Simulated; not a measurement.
# Band gap of GeS (puckered layers in the stacking of the orthorhombic crystal) from density functionals to GW

Aim: the gap of GeS (puckered layers in the stacking of the orthorhombic crystal) at several levels of theory on one structure, with the time that each takes.

Program: an electronic-structure code. Level of theory: density functionals, hybrids and G0W0, plane waves, PAW. Results are calculated unless marked as measured.

This is a report of a sequence of runs, with most program output left out.

**1. Set-up**

The cell holds 8 atoms: 4 Ge and 4 S. Its edges and angles: a = 4.325 Å, b = 3.682 Å, c = 39.000 Å, α = 90.0°, β = 90.0°, γ = 90.0°. Regions: layer 1, 4 atoms (2 Ge and 2 S); layer 2, 4 atoms (2 Ge and 2 S). Vacuum lies along c.

The structure was relaxed with PBE-D3(BJ). The runs that relaxed it are not among those shown. The default PAW set here is soft_2. Its files were made with PBE. The Coulomb interaction is cut off across the vacuum.

**2. PBE on the 4×6×1 mesh**

Levels along a band path and on the mesh show where this functional puts the band edges.

This step: DFT, PBE, plane waves, PAW.

Contents of input.yaml:

```yaml
crystal:
  lattice:
    - [4.3247791587, 0.0, 0.0]
    - [0.0, 3.6815728735, 0.0]
    - [0.0, 0.0, 39.0]
  atoms:
    - { symbol: Ge, position: [0.1213721527, 0.25, 0.3984705491] }
    - { symbol: Ge, position: [0.6252758821, 0.75, 0.465438222] }
    - { symbol: S, position: [0.4983958021, 0.75, 0.4043389755] }
    - { symbol: S, position: [1.0012918111, 0.25, 0.459036126] }
    - { symbol: Ge, position: [0.8786278473, 0.75, 0.6015294509] }
    - { symbol: Ge, position: [0.3747241179, 0.25, 0.534561778] }
    - { symbol: S, position: [0.5016041979, 0.25, 0.5956610245] }
    - { symbol: S, position: [-0.0012918111, 0.75, 0.540963874] }
  periodic: [true, true, false]
kpoints:
  mp_grid: { grid: [4, 6, 1] }
  band_path:
    path: [[0, 0, 0], [0.5, 0, 0], [0.5, 0.5, 0], [0, 0.5, 0], [0, 0, 0]]
    npoints: 10
hamiltonian:
  xc: pbe
scf:
  occupations: { method: fermi_dirac, width: 0.02 }
  n_extra_bands: 6
output:
  eigenvalues: true
  forces: true
  stress: true
  write_density: true
  write_potential: true
  elf: true
  volumetric_format: npy
```

The run is started by

```
dft run input.yaml --threads 3 --pin off --max-ram 92160MiB --backend cuda --events-out ev --progress --plain --runs-dir out --devices 1 --max-vram 13GiB
```

Run time: 8.1 s. Hardware: 1 × NVIDIA H100 80GB HBM3 (shared by 6 runs) with 3 threads of AMD EPYC 7R13 (Zen 3), shared host; peak memory 1.2 GiB; 8.2 s of CPU time.

Numbers from this step:

| Property | Result |
| --- | --- |
| filled bands | 40 |
| gap | 1.523 eV |
| valence top at | Γ |
| conduction bottom at | Γ |
| least direct gap | 1.523 eV |
| cell height | 39.00 Å |
| thickness between outer atoms | 7.919 Å |
| ionisation potential (top face) | 4.947 eV |
| electron affinity (top face) | 3.424 eV |

Over mesh and path the gap is 1.523 eV, direct, at k = Γ.

**3. PBE+SOC on the 4×6×1 mesh**

This run has two-component orbitals with spin-orbit coupling.

This step: DFT, PBE with spin-orbit coupling, plane waves, PAW.

input.yaml, the sections that differ from step 2:

```yaml
kpoints:
  mp_grid: { grid: [4, 6, 1] }
  band_path:
    path: [[0.0, 0.0, 0.0], [0.5, 0.0, 0.0], [0.5, 0.5, 0.0], [0.0, 0.5, 0.0]]
    npoints: 1
scf:
  occupations: { method: fixed }
  n_extra_bands: 12
magnetization:
  noncollinear: true
  spin_orbit: true
output:
  eigenvalues: true
  forces: true
  stress: true
# crystal, hamiltonian: as in step 2
```

Run time: 9.4 s. Hardware: 1 × NVIDIA H100 80GB HBM3 (shared by 6 runs) with 3 threads; peak memory 1.3 GiB.

Numbers from this step:

| Item | Value |
| --- | --- |
| gap | 1.518 eV |
| valence top at | Γ |
| conduction bottom at | Γ |
| least direct gap | 1.518 eV |
| cell height | 39.00 Å |
| thickness between outer atoms | 7.919 Å |
| ionisation potential (top face) | 4.946 eV |
| electron affinity (top face) | 3.428 eV |

Over mesh and listed points the gap is 1.518 eV, direct, at k = Γ. PBE+SOC against PBE: 1.518 − 1.523 = −0.005 eV, with the same mesh, set of files (read in its fully relativistic form for the spin-orbit run) and cutoff, and both edges at the same k points. The spin-orbit run sees mesh and listed points alone, so its gap is an upper bound: the coupling can move an edge off these points, and the change over the zone, its sign included where it is small, is not known.

**4. HSE06 on the 4×6×1 mesh**

HSE06 mixes in a quarter of exact exchange at short range.

This step: DFT, HSE06, plane waves, PAW.

input.yaml: that of step 3 with these lines changed.

```diff
@@ -21,12 +21,7 @@
 hamiltonian:
-  xc: pbe
+  xc: hse06
 scf:
   occupations: { method: fixed }
-  n_extra_bands: 12
-magnetization:
-  noncollinear: true
-  spin_orbit: true
+  n_extra_bands: 6
 output:
   eigenvalues: true
-  forces: true
-  stress: true
```

Run time: 36 s. Hardware: 1 × NVIDIA H100 80GB HBM3 (shared by 6 runs) with 3 threads; peak memory 2 GiB; 60 s of CPU time.

This step gave:

```
gap                             : 2.172 eV
valence top at                  : X
conduction bottom at            : Γ
least direct gap                : 2.189 eV
ionisation potential (top face) : 5.374 eV
electron affinity (top face)    : 3.202 eV
exact-exchange fraction         : 0.25
```

Over mesh and listed points the gap is 2.172 eV, from k = (0.500, 0.000, 0.000) to k = Γ. The least direct gap found is 2.189 eV, at k = Γ. HSE06 against PBE: 2.172 − 1.523 = +0.649 eV. Mesh, set of files and cutoff are the same, but the valence top lies at another k point, so this need not be the shift of one pair of states.

**5. G0W0@PBE, 6×6×1 mesh, 1203 empty bands, screening to 90 eV**

G0W0 replaces the xc potential by a self-energy built once from the orbitals of the start. Levels are corrected in the window of bands that the input names, at points of the mesh.

This step: G0W0 on PBE, plane waves, PAW.

input.yaml: that of step 4 with these lines changed.

```diff
@@ -16,12 +16,13 @@
 kpoints:
-  mp_grid: { grid: [4, 6, 1] }
-  band_path:
-    path: [[0.0, 0.0, 0.0], [0.5, 0.0, 0.0], [0.5, 0.5, 0.0], [0.0, 0.5, 0.0]]
-    npoints: 1
+  mp_grid: { grid: [6, 6, 1] }
 hamiltonian:
-  xc: hse06
+  xc: pbe
 scf:
   occupations: { method: fixed }
-  n_extra_bands: 6
-output:
-  eigenvalues: true
+  convergence: { dr2_threshold: 1.0e-10 }
+gw:
+  n_empty_bands: 1203
+  ecut_chi: 90.0
+  qp_bands: [v2, c2]
+  qp_kpoints: band_edges
+  screening: { model: contour_deformation }
```

Run time: 3.1 min. Hardware: 1 × NVIDIA H100 80GB HBM3 (shared by 6 runs) with 3 threads; peak memory 8.8 GiB.

This step gave:

- bands summed: 1243
- plane waves in the screening matrix: 1227
- G0W0 gap over the corrected points: 2.242 eV
- k of the valence top: 0.3333, 0, 0
- k of the conduction bottom: 0, 0, 0
- starting gap on the mesh: 1.522 eV
- Z at the valence top: 0.7375
- Z at the conduction bottom: 0.7660
- least direct G0W0 gap over the corrected points: 2.246 eV

Over 12 of 16 irreducible mesh points the G0W0 gap is 2.242 eV, from k = (0.333, 0.000, 0.000) to k = Γ. The PBE gap of this run on the mesh is 1.522 eV. Other states bound it: the two that bound the G0W0 gap lie 1.555 eV apart in PBE, so state for state the correction is 2.242 − 1.555 = +0.687 eV, while gap against gap it is 2.242 − 1.522 = +0.720 eV.

**6. Gap and time by level**

Each gap is the least one over the points named; times are wall times on shared hosts, not benchmarks. A G0W0 time includes the run's own self-consistent start. Runs with listed points see these and the mesh alone, so an edge that moves elsewhere is missed. Rows marked * are further runs, not shown as steps, whose inputs differ from the G0W0 step on the same start in the columns given; solver thresholds can differ too.

```tsv
level	mesh	files, cutoff	bands summed, screening	points	gap (eV)	valence top	conduction bottom	least direct gap (eV)	time
PBE	4×6×1	soft_2 PAW, 420 eV	-	mesh and path	1.523	Γ	Γ	1.523	8.1 s
PBE+SOC	4×6×1	soft_2 PAW, 420 eV	-	mesh and listed points	1.518	Γ	Γ	1.518	9.4 s
HSE06	4×6×1	soft_2 PAW, 420 eV	-	mesh and listed points	2.172	(0.500, 0.000, 0.000)	Γ	2.189	36 s
G0W0@PBE*	6×6×1	soft_2 PAW, 420 eV	538, 50 eV	12 of 16 irreducible mesh points	2.111	(0.333, 0.000, 0.000)	Γ	2.117	64 s
G0W0@PBE	6×6×1	soft_2 PAW, 420 eV	1243, 90 eV	12 of 16 irreducible mesh points	2.242	(0.333, 0.000, 0.000)	Γ	2.246	3.1 min
```

**7. Results**

```
PBE, over mesh and path                                             : 1.523 eV
PBE+SOC, over mesh and listed points                                : 1.518 eV
HSE06, over mesh and listed points                                  : 2.172 eV
G0W0@PBE (1243 bands, 6×6×1), over 12 of 16 irreducible mesh points : 2.242 eV
known limits                                                        : finite bands, screening cutoff and k mesh; no spin-orbit coupling in G0W0
```

What this shows: The rows run from 1.518 eV (PBE+SOC) to 2.242 eV (G0W0@PBE (1243 bands, 6×6×1)). They differ in mesh, bands and screening cutoff of G0W0 and the points over which the gap was sought as well as in level, so only pairs that share these are like for like. PBE+SOC against PBE: 1.518 − 1.523 = −0.005 eV, with the same mesh, set of files (read in its fully relativistic form for the spin-orbit run) and cutoff, and both edges at the same k points. The spin-orbit run sees mesh and listed points alone, so its gap is an upper bound: the coupling can move an edge off these points, and the change over the zone, its sign included where it is small, is not known. G0W0@PBE (1243 bands, 6×6×1) moves the gap of its own start on the mesh by 2.242 − 1.522 = +0.720 eV, with other states at the edges (they lie 1.555 eV apart at the start). Both edges that PBE shows over mesh and path lie at k points where levels were corrected. G0W0 has the valence top at another k point than that. Levels at other points were not corrected, so a lower G0W0 gap elsewhere in the zone is not ruled out. What spin-orbit coupling does to the G0W0 levels was not computed, so no sum with the G0W0 gap is formed. For G0W0@PBE: from 538 bands and 50 eV to 1243 bands and 90 eV the gap moves by 2.242 − 2.111 = +0.131 eV; bands and screening cutoff rise together, so their parts are not told apart. Two runs can't test a law of convergence, so the limit is not known. The G0W0 runs are scalar-relativistic. No pair of G0W0 runs that differ in the mesh alone is shown (6×6×1 is a supercell whose nearest images lie 22 Å apart), so the error from the mesh is not known here. G0W0 is shown with one set of atomic data (soft_2 PAW), so the error from the files is not known here.

[Paths, hosts, dates, memory and timing lines, banners, echoed tables and standing remarks are left out of the program output.]

[Logs are printed without paths, hosts, clocks, repeated set-up lines and the standing remarks that a program may print on its own settings, such as how far it seeks lower states.]

[Runs of the session that timed out or met a known fault of the program may be left out.]

[Cells called generated may have been cut or substituted from an entry of the Crystallography Open Database or the Materials Project.]

[Hosts, paths, dates, database ids (printed as entryN), source tags and the programs' standing remarks are cut or masked in the printed files.]
